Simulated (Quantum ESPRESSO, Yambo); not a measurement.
An input for Yambo 5.3.0 (PbF2 (1T monolayer)):

```
HF_and_locXC
gw0
dyson
ppa
em1d
rim_cut
rim_w
RandQpts= 3000000
RandGvec= 100 RL
CUTGeo= "slab z"
RandGvecW= 9 RL
EXXRLvcs= 76 Ry
VXCRLvcs= 304 Ry
Chimod= "HARTREE"
% BndsRnXp
 1 | 65 |
%
NGsBlkXp= 5.5 Ry
% LongDrXp
 1 | 1 | 0 |
%
% GbndRnge
 1 | 65 |
%
DysSolver= "n"
ExtendOut
PPAPntXp= 27.21138 eV
% QPkrange
 1 | 7 | 12 | 23 |
%
GfnQPdb= "E < ./gw8_fix/ndb.QP"
XfnQPdb= "E < ./gw8_fix/ndb.QP"
```

```sh
OMP_NUM_THREADS=1 mpirun -n 4 yambo -F gw9.in -J gw9 -C gw9 > gw9.log
```

The stored states that it reads are on a 6×6×1 mesh. The cell holds 3 atoms: 1 Pb and 2 F. Cell: a = 3.702 Å, b = 3.702 Å, c = 14.000 Å, α = 90.0°, β = 90.0°, γ = 120.0°. Vacuum lies along c.

Estimate wall time and host memory on 4 MPI ranks of Arm Neoverse V2, shared host.

It took 5.1 min; on shared hardware allow 2.6 min to 10 min. Peak host memory was 3.2 GiB.

The screening grows as filled bands × empty bands × pairs of k points, times the square of the screening basis for the matrix.

[Paths, hosts, dates, memory and timing lines, banners, echoed tables and standing remarks are left out of the program output.]

[Logs are printed without paths, hosts, clocks, repeated set-up lines and the standing remarks that a program may print on its own settings, such as how far it seeks lower states.]

[Runs of the session that timed out or met a known fault of the program may be left out.]

[Hosts, paths, dates, database ids (printed as entryN), source tags and the programs' standing remarks are cut or masked in the printed files.]

[This study's Quantum ESPRESSO runs used version 7.5.]
